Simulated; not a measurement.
# What other settings do to the phonons of Pt(100) slab, 5 layers

Which inputs matter for the phonons of Pt(100) slab, 5 layers, and which break the run?

Program: an electronic-structure code. Level of theory: DFT PBEsol, scalar-relativistic, plane waves, PAW; PAW set soft_1. Results are calculated unless marked as measured.

### 1. Set-up

The cell holds 5 atoms: 5 Pt. Cell: a = 2.698 Å, b = 2.698 Å, c = 39.480 Å, α = 90.0°, β = 90.0°, γ = 90.0°. It derives from Pt. Vacuum lies along c.

Structure file:

```cif
data_structure
_symmetry_space_group_name_H-M 'P 1'
_symmetry_Int_Tables_number 1
_cell_length_a 2.6977
_cell_length_b 2.6977
_cell_length_c 39.4800
_cell_angle_alpha 90.000
_cell_angle_beta 90.000
_cell_angle_gamma 90.000
_cell_volume 287.31
loop_
_atom_site_label
_atom_site_type_symbol
_atom_site_fract_x
_atom_site_fract_y
_atom_site_fract_z
_atom_site_occupancy
Pt1 Pt 0.00000 0.00000 0.16232 1
Pt2 Pt 0.50000 0.50000 0.21263 1
Pt3 Pt 0.00000 0.00000 0.26393 1
Pt4 Pt 0.50000 0.50000 0.31524 1
Pt5 Pt 0.00000 0.00000 0.36554 1
```

### 2. Zone-centre response

The cell comes from relaxations at this level that are not shown. The zone centre comes first: it holds the modes that light can see, as far as symmetry allows. No field response is asked, since the mesh shows no gap.

input.yaml

```yaml
crystal:
  lattice:
    - [1.9075355271, 1.9075355271, 0.0]
    - [-1.9075355271, 1.9075355271, 0.0]
    - [0.0, 0.0, 39.480016]
  atoms:
    - { symbol: Pt, position: [0.0, 0.0, 0.1623246474] }
    - { symbol: Pt, position: [0.5, 0.5, 0.2126255959] }
    - { symbol: Pt, position: [0.0, 0.0, 0.2639309974] }
    - { symbol: Pt, position: [0.5, 0.5, 0.3152363989] }
    - { symbol: Pt, position: [0.0, 0.0, 0.3655373474] }
  periodic: [true, true, false]
kpoints:
  mp_grid: { grid: [12, 12, 1] }
hamiltonian:
  xc: pbesol
  pseudopotentials: { kind: paw, paw: { folder: soft_1 }, xc_functional: pbe }
scf:
  occupations: { method: methfessel_paxton, width: 0.2 }
output:
  eigenvalues: true
phonons:
  method: dfpt
```

Command:

```console
dft run input.yaml --threads 4 --pin off --max-ram 16384MiB --backend cpu --events-out ev --progress --plain --runs-dir out
```

Numbers of over 12 decimals in the logs are rounded to 6 here.

The log of the run:

```text
Warning: crystal.symmetry: narrowed to the stabiliser of the run's FFT grids — unitary ops 16 → 8. A phonons.method: dfpt run fills in the rows of the dynamical matrix that it does not solve by its symmetry operations, which is exact only for operations that map its FFT grids onto themselves: filled in by any other, the frequencies could depend on the order in which like atoms are typed, or, by more than the grids' own error, on where the crystal sits among the grids' points. Excluded: 8 operations. The run can therefore solve more perturbations, solve them on more k-points, or both, and cost more. [rest of the remark cut]
Engine: dft, aarch64-unknown-linux-gnu
Pseudopotentials: kind: paw
Pseudopotential: Pt, paw, valence charge 18, recommended cutoff 420 eV (normal), soft_1/Pt.paw
Functional definition: PBEsol
  exchange = pbesol_x
  correlation = pbesol_c
Crystal: 5 atoms, lattice volume = 287.311 Å³
Basis set: ecut = 420 eV, 5727 PW (Γ), exchange–correlation on 40×40×540 points (8 copies of the dense FFT grid, shifted against one another)
Bands: 54, of which v1, the nominal top of the filled ones, is band 45 counted from 1 (44 counted from 0)
Symmetry: 16 space group operations
k-points: 43 of 144 (irreducible under 2 space group operations, time reversal used)
Non-local potential: Pt, projectors of the file, l = 0: 3, l = 1: 2, l = 2: 2, l = 3: 1
PAW form: soft (Blöchl's): semilocal exchange-correlation on the pseudo side does not see the compensation charge
PAW frozen core: Pt, regenerated for the run's functional, and the local potential with it (the file was generated under x = pbe(κ = 0.804, μ = 0.219515), c = pbe(β = 0.066725))
PAW one-centre angular grid: Pt, 590 points (default); XC on 64 Gauss nodes
Initial density: superposition of atomic densities (neutral atoms: chi_scale 0, normalization atom)
Initial wavefunctions: pseudopotential atomic-orbital guess
Functional: x = pbesol(κ = 0.804, μ = 0.123457), c = pbesol(β = 0.046)
SCF iter   1: F=—  HF=-61927.006797 eV  |F-HF|=—  |Δ(HF+E_count)|=         —  Δρ=5.00e-2  dr2=1.10e1  ethr=3.10e-3  ⟨swp⟩=15.9  Hψ=17336  notcnv=0
preconditioner: auto → LDOS  [metal: Δε(μ)=0.003 eV  Ē_g=7.526 eV  σ=0.200 eV  W_gap=0.01  n_scr=28 (ndim 8)  ℏωp=15.5 eV  f_vac=0.703  D(μ)=7.65/eV (n_scr^D=26)  β→1.0]
SCF iter   2: F=—  HF=-61926.743291 eV  |F-HF|=—  |Δ(HF+E_count)|=   2.64e-1  S|Δr|=    0.00e0  Δρ=4.36e-2  dr2=5.71e0  ethr=3.10e-3  ⟨swp⟩=3.8  Hψ=6601  notcnv=0  defer=95
SCF iter   3: F=—  HF=-61924.921574 eV  |F-HF|=—  |Δ(HF+E_count)|=    1.82e0  S|Δr|=    0.00e0  Δρ=7.33e-3  dr2=6.13e-1  ethr=3.10e-3  ⟨swp⟩=3.0  Hψ=5953  notcnv=0  defer=103
SCF iter   4: F=—  HF=-61924.911885 eV  |F-HF|=—  |Δ(HF+E_count)|=   9.69e-3  S|Δr|=    0.00e0  Δρ=3.56e-3  dr2=1.58e-1  ethr=6.81e-4  ⟨swp⟩=2.9  Hψ=5023  notcnv=0  defer=102
SCF iter   5: F=—  HF=-61924.896112 eV  |F-HF|=—  |Δ(HF+E_count)|=   1.58e-2  S|Δr|=    0.00e0  Δρ=1.94e-3  dr2=2.10e-2  ethr=1.76e-4  ⟨swp⟩=3.7  Hψ=4781  notcnv=0  defer=102
SCF iter   6: F=—  HF=-61924.894871 eV  |F-HF|=—  |Δ(HF+E_count)|=   1.24e-3  S|Δr|=    0.00e0  Δρ=5.96e-4  dr2=8.28e-4  ethr=2.34e-5  ⟨swp⟩=3.7  Hψ=5293  notcnv=0  defer=102
SCF iter   7: F=—  HF=-61924.894692 eV  |F-HF|=—  |Δ(HF+E_count)|=   1.79e-4  S|Δr|=    0.00e0  Δρ=2.55e-4  dr2=8.38e-5  ethr=9.20e-7  ⟨swp⟩=3.6  Hψ=5088  notcnv=0  defer=102
SCF iter   8: F=—  HF=-61924.894704 eV  |F-HF|=—  |Δ(HF+E_count)|=   1.16e-5  S|Δr|=    0.00e0  Δρ=1.35e-4  dr2=3.76e-5  ethr=9.31e-8  ⟨swp⟩=3.2  Hψ=5302  notcnv=0  defer=102
SCF iter   9: F=—  HF=-61924.894698 eV  |F-HF|=—  |Δ(HF+E_count)|=   5.75e-6  S|Δr|=    0.00e0  Δρ=6.45e-5  dr2=8.04e-6  ethr=4.18e-8  ⟨swp⟩=3.5  Hψ=4958  notcnv=0  defer=102
SCF iter  10: F=—  HF=-61924.894573 eV  |F-HF|=—  |Δ(HF+E_count)|=   1.26e-4  S|Δr|=    0.00e0  Δρ=1.40e-5  dr2=1.18e-6  ethr=8.94e-9  ⟨swp⟩=3.4  Hψ=5491  notcnv=0  defer=102
SCF iter  11: F=—  HF=-61924.894573 eV  |F-HF|=—  |Δ(HF+E_count)|=   1.07e-8  S|Δr|=    0.00e0  Δρ=5.28e-6  dr2=1.71e-7  ethr=1.31e-9  ⟨swp⟩=2.9  Hψ=4600  notcnv=0  defer=102
SCF iter  12: F=—  HF=-61924.894573 eV  |F-HF|=—  |Δ(HF+E_count)|=   1.71e-7  S|Δr|=    0.00e0  Δρ=2.08e-6  dr2=3.24e-8  ethr=1.90e-10  ⟨swp⟩=3.0  Hψ=4478  notcnv=0  defer=102
SCF iter  13: F=—  HF=-61924.894573 eV  |F-HF|=—  |Δ(HF+E_count)|=   3.30e-8  S|Δr|=    0.00e0  Δρ=6.14e-7  dr2=2.85e-9  ethr=3.60e-11  ⟨swp⟩=3.7  Hψ=4425  notcnv=0  defer=102
SCF iter  14: F=—  HF=-61924.894573 eV  |F-HF|=—  |Δ(HF+E_count)|=   4.92e-9  S|Δr|=    0.00e0  Δρ=1.65e-7  dr2=6.44e-11  ethr=3.17e-12  ⟨swp⟩=3.5  Hψ=5480  notcnv=0  defer=102
SCF iter  15: F=—  HF=-61924.894573 eV  |F-HF|=—  |Δ(HF+E_count)|=  8.08e-10  S|Δr|=    0.00e0  Δρ=5.43e-8  dr2=1.34e-11  ethr=1.00e-12  ⟨swp⟩=29.5  Hψ=21209  notcnv=0
SCF iter  16: F=-61924.894573 eV  HF=-61924.894573 eV  |F-HF|=4.73e-10  |Δ(HF+E_count)|=  8.73e-11  S|Δr|=    0.00e0  Δρ=2.02e-8  dr2=4.48e-12  ethr=1.00e-12  ⟨swp⟩=9.9  Hψ=13289  notcnv=0
SCF 1 converged in 16 iterations: F = -61924.894573 eV  dr2 = 4.48e-12
  greatest PAW one-centre occupation: 1.000 electrons in one spin orbital (limit 2), on the Pt atom at site 2 (counted from 0), in its partial waves of l = 0
DFPT response loops at Γ: preconditioner auto → none (partly filled bands, converged f_vac=0.703); β = 0.50; Broyden in place of MSR1
SCF converged after 16 iterations
Stability not checked: this state was not tested for a lower state beside it, because cold or Methfessel-Paxton smearing, or corrected tetrahedra, fill the levels in a way that the test cannot read (fill_not_monotonic; see scf.lower_state_search)
Free energy (F): -61924.894573 eV
Harris-Foulkes:  -61924.894573 eV  (|F-HF|=4.73e-10)
Internal energy: -61924.890224 eV  (E = F + TS)
E sigma→0 (E₀):  -61924.893486 eV
Entropy (-TS):   -0.004348 eV (-0.870 meV/atom)
Fermi energy:    -5.842709 eV
--- Per-component energies (eV) ---
  E_band       = -3259.083662
  E_kinetic    = 2985.248594
  E_local      = -667743.677786  (includes V_loc(G=0)·N_el)
  E_nonlocal   = 1036.933017
  E_hartree    = 331708.199445
  E_xc         = -1153.516193
  E_vxc        = -1352.362381  (∫ρ·V_xc dr)
  E_paw        = -46730.203332  (= ΣΔE_a)
  E_vpaw       = -1601.628760  (= ΣTr[D̂ρ^β])
  E_aug_tail   = 0.005730  (compensation charges beyond the density's cutoff)
  E_ewald      = 317970.685145
  E_core_change = 1.435156  (= ΣΔE_core)
  E_smearing   = -0.004348  (= −TS)
  E_closure    = -0.000000  (closes the sum)
  Σ components = -61924.894573   (vs F -61924.894573, Δ=0.00e0)
--- Band table (eV; the first three rows and the last of 43) ---
  k-point 0: bands = [... 41 lower, -6.6309, -6.1921, -6.1281, -6.1281, -5.6589, -5.5889, -5.4825, -5.4825, ... 5 higher]
  k-point 1: bands = [... 41 lower, -6.7240, -6.5943, -6.5941, -6.0866, -5.8676, -5.8541, -5.7320, -5.4310, ... 5 higher]
  k-point 2: bands = [... 41 lower, -7.0226, -6.9707, -6.6831, -6.1349, -6.0547, -5.6762, -5.6726, -5.4911, ... 5 higher]
  k-point 42: bands = [... 41 lower, -4.9737, -4.9727, -4.4194, -4.4194, -2.6256, -2.6256, -0.3642, -0.3642, ... 5 higher]
  ° read free of the cell's end (the report's vacuum.weakly_bound_levels)
--- Phonons (Γ-DFPT): 10 representative perturbations + reference, on 43 of 144 k-points (Σ response iterations 55) ---
  ASR residual: 1.830e-4 → 0.000e0 eV/Å²; symmetrization residual: 1.364e-4 eV/Å²
  The last average, over the group as it would stand without the narrowing to the FFT grids, took up to 5.985e-5 eV/Å² of the zone centre's force constants
  ASR residual per site (eV/Å²): 1.71e-4 1.83e-4 1.13e-4 1.81e-4 1.73e-4
  Γ frequencies (cm⁻¹): 0.00 0.00 0.00 27.84 27.84 63.85 63.85 66.09 99.70 99.70 121.46 122.30 122.30 162.50 183.78
  non-analytic LO–TO correction: not included (Born effective charges unavailable; polar crystals: no LO–TO splitting at Γ)
```

Run time: 4.7 min. Hardware: 4 threads of Arm Neoverse V1, shared host; peak memory 2 GiB; 19 min of CPU time.

This step gave:

| Quantity | Value |
| --- | --- |
| gap on the k-mesh | 0 eV |
| sum-rule residual before enforcement | 1.83e-4 eV/Å² |
| point group | 4/mmm |
| area per atom | 1.455 Å² |
| highest optical mode at the zone centre (no LO-TO term) | 183.8 cm⁻¹ |
| lowest optical zone-centre mode | 27.84 cm⁻¹ |

Patterns of degenerate modes are one choice out of their space. Modes at Γ:

| mode | frequency (cm⁻¹) | symmetry |
| --- | --- | --- |
| 1 | 0.0 | acoustic |
| 2 | 0.0 | acoustic |
| 3 | 0.0 | acoustic |
| 4 | 27.8 | Eg |
| 5 | 27.8 | Eg |
| 6 | 63.9 | Eu |
| 7 | 63.9 | Eu |
| 8 | 66.1 | A1g |
| 9 | 99.7 | Eg |
| 10 | 99.7 | Eg |
| 11 | 121.5 | A2u |
| 12 | 122.3 | Eu |
| 13 | 122.3 | Eu |
| 14 | 162.5 | A1g |
| 15 | 183.8 | A2u |

Displacements in mode 4 (27.8 cm⁻¹), the largest set to 1:
```
Pt1  1.00  0.38  0.00
Pt2  0.65  0.25  0.00
Pt3  0.00  0.00  0.00
Pt4 -0.65 -0.25  0.00
Pt5 -1.00 -0.38  0.00
```

Displacements in mode 13 (122.3 cm⁻¹), the largest set to 1:
```
Pt1  0.39  0.03  0.00
Pt2 -0.89 -0.07  0.00
Pt3  1.00  0.08  0.00
Pt4 -0.89 -0.07  0.00
Pt5  0.39  0.03  0.00
```

Before it was imposed, the acoustic sum rule was missed by 1.8e-4 eV/Å². Small misses are needed for a sound result but don't prove that mesh and cutoff are converged. The lowest optical mode is real, 27.8 cm⁻¹.

### 3. Response at finite wavevector

Stability and thermal properties need the whole zone. Linear response on a 2×2×1 q mesh gives force constants as far as a supercell of that size would.

input.yaml: that of step 2 with these lines changed.

```diff
@@ -23 +23,6 @@
   method: dfpt
+  qmesh: [2, 2, 1]
+  temperatures: { t_max: 1000, t_step: 50 }
+  qpath:
+    path: [[0.0, 0.0, 0.0], [0.0, 0.5, 0.0], [0.5, 0.5, 0.0], [0.0, 0.0, 0.0]]
+    npoints: 10
```

The log of the run:

```text
[...]
Crystal: 5 atoms, lattice volume = 287.311 Å³
Basis set: ecut = 420 eV, 5727 PW (Γ), exchange–correlation on 40×40×540 points (8 copies of the dense FFT grid, shifted against one another)
Bands: 54, of which v1, the nominal top of the filled ones, is band 45 counted from 1 (44 counted from 0)
Symmetry: 16 space group operations
k-points: 28 of 144 (irreducible under 8 space group operations)
[...]
SCF iter   1: F=—  HF=-61927.005006 eV  |F-HF|=—  |Δ(HF+E_count)|=         —  Δρ=5.00e-2  dr2=1.10e1  ethr=3.10e-3  ⟨swp⟩=16.2  Hψ=11386  notcnv=0
[...]
SCF iter  16: F=-61924.894573 eV  HF=-61924.894573 eV  |F-HF|=1.31e-10  |Δ(HF+E_count)|=  4.22e-10  S|Δr|=    0.00e0  Δρ=1.34e-8  dr2=1.44e-12  ethr=1.00e-12  ⟨swp⟩=28.4  Hψ=13215  notcnv=0
SCF 1 converged in 16 iterations: F = -61924.894573 eV  dr2 = 1.44e-12
[...]
phonons: the bands overlap, so this run is a metal and interpolates without the dipole-dipole term. If the crystal is really an insulator or semiconductor, its LO-TO splitting is missing
NSCF: frozen V_eff on 28 k-points
[...]
DFPT response loops at q = (0, 0, 0) (fractional): preconditioner auto → none (partly filled bands, converged f_vac=0.703); β = 0.50; Broyden in place of MSR1
[...]
SCF converged after 16 iterations
[...]
Free energy (F): -61924.894573 eV
[...]
Internal energy: -61924.890224 eV  (E = F + TS)
E sigma→0 (E₀):  -61924.893486 eV
Entropy (-TS):   -0.004348 eV (-0.870 meV/atom)
Fermi energy:    -5.842709 eV
[...]
--- Band table (eV; the first three rows and the last of 28) ---
  k-point 0: bands = [... 41 lower, -6.6309, -6.1921, -6.1281, -6.1281, -5.6589, -5.5889, -5.4825, -5.4825, ... 5 higher]
  k-point 1: bands = [... 41 lower, -6.7240, -6.5943, -6.5941, -6.0866, -5.8676, -5.8541, -5.7320, -5.4310, ... 5 higher]
  k-point 2: bands = [... 41 lower, -7.0226, -6.9707, -6.6831, -6.1349, -6.0547, -5.6762, -5.6726, -5.4911, ... 5 higher]
  k-point 27: bands = [... 41 lower, -4.9737, -4.9727, -4.4194, -4.4194, -2.6256, -2.6256, -0.3642, -0.3642, ... 5 higher]
  ° read free of the cell's end (the report's vacuum.weakly_bound_levels)
--- Phonons (Γ-DFPT): 10 representative perturbations + reference (Σ response iterations 50) ---
  ASR residual: 9.410e-5 → 0.000e0 eV/Å²; symmetrization residual: 1.072e-4 eV/Å²
[...]
ASR residual per site (eV/Å²): 1.41e-5 6.67e-5 1.51e-5 9.41e-5 2.25e-5
[...]
--- Phonons (arbitrary-q DFPT): 3 irreducible q on the 2×2×1 mesh ---
  q = [0.0000, 0.0000, 0.0000] (star 1, of the zone-centre solve; hermiticity 1.53e-5, symmetrization 5.35e-13, taken by the last average 9.04e-7): -0.00 -0.00 0.00 27.84 27.84 63.86 63.86 66.09 99.70 99.70 121.46 122.30 122.30 162.50 183.78
  q = [0.0000, -0.5000, 0.0000] (star 2, 10 solved perturbations in 615 linear systems a pass and spin channel, the states on 74 of 144 k-point pairs; hermiticity 9.32e-6, symmetrization 5.91e-9, taken by the last average 9.20e-7): 56.83 65.70 86.10 86.69 90.33 91.51 96.02 96.84 98.67 108.93 158.02 163.15 197.38 202.03 205.60
[...]
sum rule: each row above includes the acoustic sum rule's correction from the zone centre's row sums; it moved no ω² by more than (0.36 cm⁻¹)²
  mesh force constants: q→R imaginary residual 7.68e-18; ASR residual 9.410e-5 → 0.000e0 eV/Å²; symmetrization residual 3.553e-15 eV/Å²
  interpolated dispersion: 31 rows × 15 modes
  density of states and harmonic sums: on the 24×24×1 q-mesh, interpolated from the force constants of a 2×2×1 supercell (no non-analytic term)
  largest difference from the sums on the solved wave vectors: F 1.07e-1 eV, S 1.65e-4 and C_V 5.76e-5 eV/K
  zero-point energy: 0.111462 eV/cell   skipped modes (ω ≤ 0): 11, of them read as no rigid motion or as one in doubt: 8 (7.639e-2 modes/cell left out, lowest -17.88 cm⁻¹)   left out of the sums: 5.44e-3 of the cell's modes: C_V's classical limit lies that fraction below 3 k_B per atom; for a crystal, a wire or a layer, F and S can be off by more, and a phonons.interpolated_qmesh denser along its periods is the remedy for the sampling
```

The job ended after 14 min (4 threads; peak memory 2.7 GiB).

This step gave:

```
sum-rule residual before enforcement                    : 9.41e-5 eV/Å²
lowest frequency on the path                            : -17.42 cm⁻¹
highest frequency on the path or at a solved wavevector : 205.6 cm⁻¹
lowest mode on the q mesh (acoustic modes at Γ apart)   : 27.84 cm⁻¹
```

Frequencies (cm⁻¹) solved at each irreducible wavevector; negative means imaginary. Frequencies by wavevector, by row:

| q in reciprocal lattice units | star | mode 1 | mode 2 | mode 3 | mode 4 | mode 13 | mode 14 | mode 15 |
| --- | --- | --- | --- | --- | --- | --- | --- | --- |
| 0 0 0 | 1 | 0 | 0 | 0 | 27.8 | 122.3 | 162.5 | 183.8 |
| 0 -0.5 0 | 2 | 56.8 | 65.7 | 86.1 | 86.7 | 197.4 | 202 | 205.6 |
| -0.5 -0.5 0 | 1 | 66 | 87.6 | 116.5 | 123.5 | 186.5 | 202.9 | 202.9 |

Symmetry leaves 3 wavevectors to solve. The lowest mode among them, the acoustic zeros apart, lies at Γ and is real, 27.8 cm⁻¹. Between them the interpolated path dips to 17i cm⁻¹.

(Part 1 of 2 ends here.)

[Logs are printed without paths, hosts, clocks, repeated set-up lines and the standing remarks that a program may print on its own settings, such as how far it seeks lower states.]

[Hosts, paths, dates, database ids (printed as entryN), source tags and the programs' standing remarks are cut or masked in the printed files.]
